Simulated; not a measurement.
# Quasiparticle gap of Ge3H (hydrogen-terminated (001) film, symmetric dihydride, 12 layers), part 2 of 3

How far does one-shot GW move the PBEsol gap of Ge3H (hydrogen-terminated (001) film, symmetric dihydride, 12 layers)?

PBEsol, then G0W0 on it, plane waves, PAW. Known limits of the many-body steps: finite bands, screening cutoff and k mesh; no spin-orbit coupling in G0W0.

So far. Step 2 (The PBEsol band structure): Over mesh and path the gap is 0.663 eV, direct, at k = Γ. The program's warnings for this run: xc potential rough in thin density.

**3. G0W0 on the 4×4×1 mesh**

G0W0 replaces the xc potential by a self-energy built once from the orbitals of the start. Levels are corrected in the window of bands that the input names, at points of the mesh.

This step: G0W0 on PBEsol, plane waves, PAW; PAW set soft_1.

File input.yaml:

```yaml
crystal:
  lattice:
    - [4.000810168, 0.0, 0.0]
    - [0.0, 4.000810168, 0.0]
    - [0.0, 0.0, 57.9]
  atoms:
    - { symbol: Ge, position: [0.0, 0.0, 0.366173649] }
    - { symbol: Ge, position: [1.0, 0.5, 0.3900647098] }
    - { symbol: Ge, position: [0.5, 0.5, 0.4144551672] }
    - { symbol: Ge, position: [0.5, 1.0, 0.4388543151] }
    - { symbol: Ge, position: [0.0, 0.0, 0.4633043648] }
    - { symbol: Ge, position: [1.0, 0.5, 0.4877660113] }
    - { symbol: Ge, position: [0.5, 0.5, 0.5122339887] }
    - { symbol: Ge, position: [0.5, 1.0, 0.5366956352] }
    - { symbol: Ge, position: [0.0, 0.0, 0.5611456849] }
    - { symbol: Ge, position: [1.0, 0.5, 0.5855448328] }
    - { symbol: Ge, position: [0.5, 0.5, 0.6099352902] }
    - { symbol: Ge, position: [0.5, 1.0, 0.633826351] }
    - { symbol: H, position: [0.3048298095, 1.0, 0.3500164872] }
    - { symbol: H, position: [0.6951701905, 1.0, 0.3500164872] }
    - { symbol: H, position: [0.1951701905, 1.0, 0.6499835128] }
    - { symbol: H, position: [0.8048298095, 0.0, 0.6499835128] }
  periodic: [true, true, false]
kpoints:
  mp_grid: { grid: [4, 4, 1] }
hamiltonian:
  xc: pbesol
  pseudopotentials: { kind: paw, paw: { folder: soft_1 }, xc_functional: pbe }
scf:
  occupations: { method: fixed }
  convergence: { dr2_threshold: 1.0e-10 }
gw:
  n_empty_bands: 1366
  ecut_chi: 75.0
  qp_bands: [v4, c4]
  qp_kpoints: band_edges
  screening: { model: contour_deformation }
```

The run is started by

```console
$ dft run input.yaml --threads 3 --pin off --max-ram 92160MiB --backend cuda --events-out ev --progress --plain --runs-dir out --devices 1 --max-vram 13GiB
```

Numbers of over 12 decimals in the logs are rounded to 6 here.

Output:

```text
GPUs: using 1 of 1 available (devices: 1).
[...]
GPU FFT provider: cuFFT
GPU libraries: cuBLAS 13.8.2, cuFFT 12.4.0, cuSOLVER 12.3.4
Crystal: 16 atoms, lattice volume = 926.775 Å³
Basis set: ecut = 420 eV, 18137 PW (Γ)
Bands: 104, of which v1, the nominal top of the filled ones, is band 86 counted from 1 (85 counted from 0)
Symmetry: 8 space group operations
[...]
k-points: 9 of 16
[...]
GPU buffer pool allocated for 291600 grid points (all kernels)
[...]
SCF iter   1: F=—  HF=-51104.160201 eV  |F-HF|=—  |Δ(HF+E_count)|=         —  Δρ=2.63e-2  dr2=5.37e0  ethr=3.10e-3  ⟨swp⟩=5.9  Hψ=3188  notcnv=0  defer=133
[...]
SCF iter  15: F=-51102.837673 eV  HF=-51102.837673 eV  |F-HF|=1.86e-9  |Δ(HF+E_count)|=  8.73e-11  Δρ=2.66e-8  dr2=7.37e-12  ethr=1.00e-12  ⟨swp⟩=1.8  Hψ=1866  notcnv=0
SCF 1 converged in 15 iterations: F = -51102.837673 eV  dr2 = 7.37e-12
[...]
NSCF: frozen V_eff on 9 k-points
the band table was solved once the SCF had ended and its energy, with any forces and stress, was formed, with the checks that follow a solve (4231 applications of the Hamiltonian). They found nothing against the state; the energy, forces and stress were not computed again (output.eigenvalues in the input reference)
[...]
WARN: eigensolver did not converge (k=1): 2 band(s) unlocked after 6 eigensolves, warm-restarted (20 sweeps on the last) at ethr=2.44e-11 eV (storage-precision floor; scheduled 1.00e-12 eV) (lowest unlocked band 1455, counted from 0; max residual 3.89e-4 eV among the unlocked bands, 3.89e-4 eV over every band; other slots of this pass that fall short are told together in one closing line; warning suppressed until the next SCF loop or pass starts)
G₀W₀ screening: q 1/9
[... further progress lines ...]
SCF converged after 15 iterations
Free energy (F): -51102.837673 eV
[...]
Internal energy: -51102.837673 eV  (E = F + TS)
E sigma→0 (E₀):  -51102.837673 eV
Fermi energy:    -4.347518 eV
[...]
--- Band table (eV; the first three rows and the last of 9) ---
  k-point 0: bands = [... 82 lower, -4.9985, -4.9935, -4.3554, -4.3475, -3.6926, -3.4900, -3.4798, -3.2046, ... 14 higher]
  k-point 1: bands = [... 82 lower, -5.4124, -5.4007, -5.0521, -4.6223, -3.1872, -3.1495, -2.9000, -2.6814, ... 14 higher]
  k-point 2: bands = [... 82 lower, -5.5587, -5.5297, -5.5081, -5.4924, -3.6418, -3.5740, -2.8949, -2.6563, ... 14 higher]
  k-point 8: bands = [... 82 lower, -7.2572, -7.2572, -7.2515, -7.2515, -3.1135, -3.1135, -3.0386, -3.0386, ... 14 higher]
  ° read free of the cell's end (the report's vacuum.weakly_bound_levels)
--- G₀W₀: contour deformation, 7 samples at zero and on the imaginary axis and 1 off it, 16 q-points, 1366 empty bands' worth ---
  eigenvalues of the whole cell's RPA ε∞ on this k-mesh (on a slab, of 1 + 4πα/V) = 1.2926, 16.2313, 16.8764; static W/v taken at q = 0 is 0.151715
  band pass: the eigensolver left bands unlocked in 1 slot; of largest residual, k=1: 1 band unlocked, the lowest band 1456 (counted from 1), max residual 3.89e-4 eV over all its bands; `*` marks the rows of those k-points, and any row can be off: every row's sums read bands of every k-point
  gw.qp_kpoints: band_edges: 6 of 9 stored k-points solved, in 1 pass; an edge of the gap read off the rows below is read off those points alone
    valence top: of the k-points left out ik 4 came nearest to being solved in a further pass, in band 85 (counted from 1, as in the quasiparticle table): it holds the edge there only if its correction is more favourable than any solved in that band by at least 1.314 eV; those differ by 0.142 eV
    conduction bottom: of the k-points left out ik 4 came nearest to being solved in a further pass, in band 87 (counted from 1, as in the quasiparticle table): it holds the edge there only if its correction is more favourable than any solved in that band by at least 0.734 eV; those differ by 0.245 eV
    ik  band        ε_KS         Σx   Σc(E_QP)       V_xc       Z   E_QP_lin       E_QP  E_QP is
     0    83     -4.9985   -15.1179     1.1549   -13.7149  0.7372    -5.2416    -5.2467  root
     0    84     -4.9935   -15.4676     1.3299   -13.8324  0.7378    -5.2994    -5.2987  root
     0    85     -4.3554   -15.2337     0.8829   -14.2051  0.7238    -4.5026    -4.5012  root
     0    86     -4.3475   -15.4091     0.9645   -14.2718  0.7233    -4.5224    -4.5203  root
     0    87     -3.6926   -11.8392    -3.3011   -15.4537  0.7282    -3.3708    -3.3792  root
     0    88     -3.4900    -7.7015    -3.6925   -11.5268  0.7299    -3.3560    -3.3572  root
     0    89     -3.4798    -7.4487    -3.7167   -11.2845  0.7302    -3.3597    -3.3607  root
     0    90     -3.2046    -7.5191    -3.7254   -11.3871  0.7155    -3.0588    -3.0621  root
     1    83     -5.4124   -14.5686     0.9273   -13.5330  0.7179    -5.5214    -5.5206  root *
     1    84     -5.4007   -14.3788     0.8802   -13.3865  0.7199    -5.5136    -5.5128  root *
     1    85     -5.0521   -15.5236     1.3413   -13.9060  0.7023    -5.3286    -5.3283  root *
     1    86     -4.6223   -15.4733     1.0877   -14.1862  0.7207    -4.8246    -4.8217  root *
     1    87     -3.1872    -9.9030    -3.5900   -13.7679  0.7254    -2.9061    -2.9123  root *
     1    88     -3.1495    -9.7214    -3.5690   -13.5394  0.7282    -2.8957    -2.9006  root *
     1    89     -2.9000    -7.7499    -3.8861   -11.8058  0.7234    -2.7278    -2.7302  root *
     1    90     -2.6814    -8.2465    -3.8733   -12.3202  0.7027    -2.4801    -2.4810  root *
     2    83     -5.5587   -15.3194     1.4610   -13.6083  0.7094    -5.8146    -5.8088  root
     2    84     -5.5297   -15.3704     1.4496   -13.6563  0.7046    -5.8016    -5.7943  root
     2    85     -5.5081   -15.3639     1.4472   -13.6718  0.7109    -5.7584    -5.7530  root
     2    86     -5.4924   -15.3852     1.4418   -13.6926  0.7093    -5.7488    -5.7432  root
     2    87     -3.6418    -9.8360    -3.4456   -13.5190  0.7303    -3.4002    -3.4046  root
     2    88     -3.5740   -10.0231    -3.4733   -13.7523  0.7296    -3.3130    -3.3182  root
     2    89     -2.8949    -9.2324    -3.7518   -13.3141  0.7942    -2.5244    -2.5649  root
     2    90     -2.6563    -9.3327    -3.8532   -13.5151  0.7255    -2.3126    -2.3271  root
     3    83     -5.4078   -14.4580     0.9211   -13.4086  0.7185    -5.5371    -5.5360  root
     3    84     -5.2077   -14.9498     1.0295   -13.7657  0.7184    -5.3639    -5.3623  root
     3    85     -5.0073   -15.3331     1.2301   -13.8738  0.7047    -5.2482    -5.2364  root
     3    86     -4.6083   -15.4075     1.0451   -14.1758  0.7208    -4.7973    -4.7948  root
     3    87     -3.2546    -9.6499    -3.5166   -13.4087  0.7272    -3.0078    -3.0124  root
     3    88     -2.9979    -9.8975    -3.5413   -13.6967  0.7240    -2.7346    -2.7401  root
     3    89     -2.9379    -7.8551    -3.8283   -11.8498  0.7234    -2.7692    -2.7716  root
     3    90     -2.6970    -8.0945    -3.8660   -12.1610  0.7051    -2.4984    -2.4967  root
     6    83     -5.5195   -15.3682     1.4521   -13.6618  0.7087    -5.7801    -5.7737  root
     6    84     -5.5195   -15.3682     1.4521   -13.6618  0.7087    -5.7801    -5.7737  root
     6    85     -5.4598   -15.4775     1.4612   -13.7280  0.7020    -5.7571    -5.7480  root
     6    86     -5.4598   -15.4775     1.4612   -13.7280  0.7020    -5.7571    -5.7480  root
     6    87     -3.5680   -10.0654    -3.3971   -13.6897  0.7289    -3.3369    -3.3409  root
     6    88     -3.5680   -10.0654    -3.3971   -13.6897  0.7289    -3.3369    -3.3409  root
     6    89     -2.7192    -9.4341    -3.7726   -13.5340  0.7404    -2.3714    -2.3918  root
     6    90     -2.7192    -9.4341    -3.7726   -13.5340  0.7404    -2.3714    -2.3918  root
     8    83     -7.2572   -15.0838     2.0864   -12.6586  0.6884    -7.6075    -7.5960  root
     8    84     -7.2572   -15.0838     2.0864   -12.6586  0.6884    -7.6075    -7.5960  root
     8    85     -7.2515   -14.7675     1.9472   -12.5467  0.6887    -7.5318    -7.5252  root
     8    86     -7.2515   -14.7675     1.9472   -12.5467  0.6887    -7.5318    -7.5252  root
     8    87     -3.1135    -7.4033    -3.6282   -11.0999  0.7319    -3.0449    -3.0451  root
     8    88     -3.1135    -7.4033    -3.6282   -11.0999  0.7319    -3.0449    -3.0451  root
     8    89     -3.0386    -7.4841    -3.6639   -11.2198  0.7326    -2.9665    -2.9669  root
     8    90     -3.0386    -7.4841    -3.6639   -11.2198  0.7326    -2.9665    -2.9669  root
```

Elapsed: 2.2 min, on 1 × NVIDIA H100 80GB HBM3 (shared by 6 runs) with 3 threads of AMD EPYC 7R13 (Zen 3), shared host; peak memory 7.9 GiB.

This step gave:

* bands summed: 1452
* plane waves in the screening matrix: 1293
* q-points in the mesh: 16
* G0W0 gap over the corrected points: 1.097 eV
* k of the valence top: 0, 0, 0
* k of the conduction bottom: 0, -0.5, 0
* starting gap on the mesh: 0.6549 eV
* Z at the valence top: 0.7238
* Z at the conduction bottom: 0.7303
* least direct G0W0 gap over the corrected points: 1.122 eV

Over 6 of 9 irreducible mesh points the G0W0 gap is 1.097 eV, from k = Γ to k = (0.000, -0.500, 0.000). The PBEsol gap of this run on the mesh is 0.655 eV. Other states bound it: the two that bound the G0W0 gap lie 0.714 eV apart in PBEsol, so state for state the correction is 1.097 − 0.714 = +0.383 eV, while gap against gap it is 1.097 − 0.655 = +0.442 eV. The start of this run differs from the step before in mesh (6×6×1 and 4×4×1). The program's warnings for this run: eigensolver not converged; metallic iterate.

Labels follow the order of the start: v1 is the top filled band, c1 the lowest empty one; levels that stay degenerate share a row, the window can cut a multiplet, doubted levels are not marked in this list, bands outside the window were not corrected, and the list may be a part of the corrected levels. Levels before and after the correction, in eV, zero at the valence-band top of each column:

|  | conduction bottom | valence top |
| --- | --- | --- |
| Kohn-Sham | 0.65 | 0.00 |
| G0W0 | 1.10 | 0.00 |

|  | level | occupation | energy (eV) |
| --- | --- | --- | --- |
| Kohn-Sham | Γ v3 | 2 | -0.646 |
| Kohn-Sham | Γ v2 | 2 | -0.008 |
| Kohn-Sham | Γ v1 | 2 | 0.000 |
| Kohn-Sham | Γ c1 | 0 | 0.655 |
| Kohn-Sham | Γ c2 | 0 | 0.858 |
| Kohn-Sham | Γ c3 | 0 | 0.868 |
| Kohn-Sham | (0 -0.5 0) v3 | 2 | -1.182 |
| Kohn-Sham | (0 -0.5 0) v2 | 2 | -1.161 |
| Kohn-Sham | (0 -0.5 0) v1 | 2 | -1.145 |
| Kohn-Sham | (0 -0.5 0) c1 | 0 | 0.706 |
| Kohn-Sham | (0 -0.5 0) c2 | 0 | 0.774 |
| Kohn-Sham | (0 -0.5 0) c3 | 0 | 1.453 |
| G0W0 | Γ v3 | 2 | -0.798 |
| G0W0 | Γ v2 | 2 | 0.000 |
| G0W0 | Γ v1 | 2 | -0.019 |
| G0W0 | Γ c1 | 0 | 1.122 |
| G0W0 | Γ c2 | 0 | 1.144 |
| G0W0 | Γ c3 | 0 | 1.140 |
| G0W0 | (0 -0.5 0) v3 | 2 | -1.293 |
| G0W0 | (0 -0.5 0) v2 | 2 | -1.252 |
| G0W0 | (0 -0.5 0) v1 | 2 | -1.242 |
| G0W0 | (0 -0.5 0) c1 | 0 | 1.097 |
| G0W0 | (0 -0.5 0) c2 | 0 | 1.183 |
| G0W0 | (0 -0.5 0) c3 | 0 | 1.936 |

The parts of the quasiparticle energy for the two states that bound the G0W0 gap, in eV on the run's own scale (QP = start + Σx + Σc − Vxc, with Σc at the quasiparticle energy):

| edge | k | band | start | Σx | Σc | Vxc | Z | QP |
| --- | --- | --- | --- | --- | --- | --- | --- | --- |
| valence top | Γ | 85 | −4.355 | −15.234 | 0.883 | −14.205 | 0.724 | −4.501 |
| conduction bottom | (0.000, -0.500, 0.000) | 87 | −3.642 | −9.836 | −3.446 | −13.519 | 0.730 | −3.405 |

(Part 2 of 3 ends here.)

[Paths, hosts, dates, memory and timing lines, banners, echoed tables and standing remarks are left out of the program output.]

[Logs are printed without paths, hosts, clocks, repeated set-up lines and the standing remarks that a program may print on its own settings, such as how far it seeks lower states.]

[Runs of the session that timed out or met a known fault of the program may be left out.]

[Cells called generated may have been cut or substituted from an entry of the Crystallography Open Database or the Materials Project.]

[Hosts, paths, dates, database ids (printed as entryN), source tags and the programs' standing remarks are cut or masked in the printed files.]
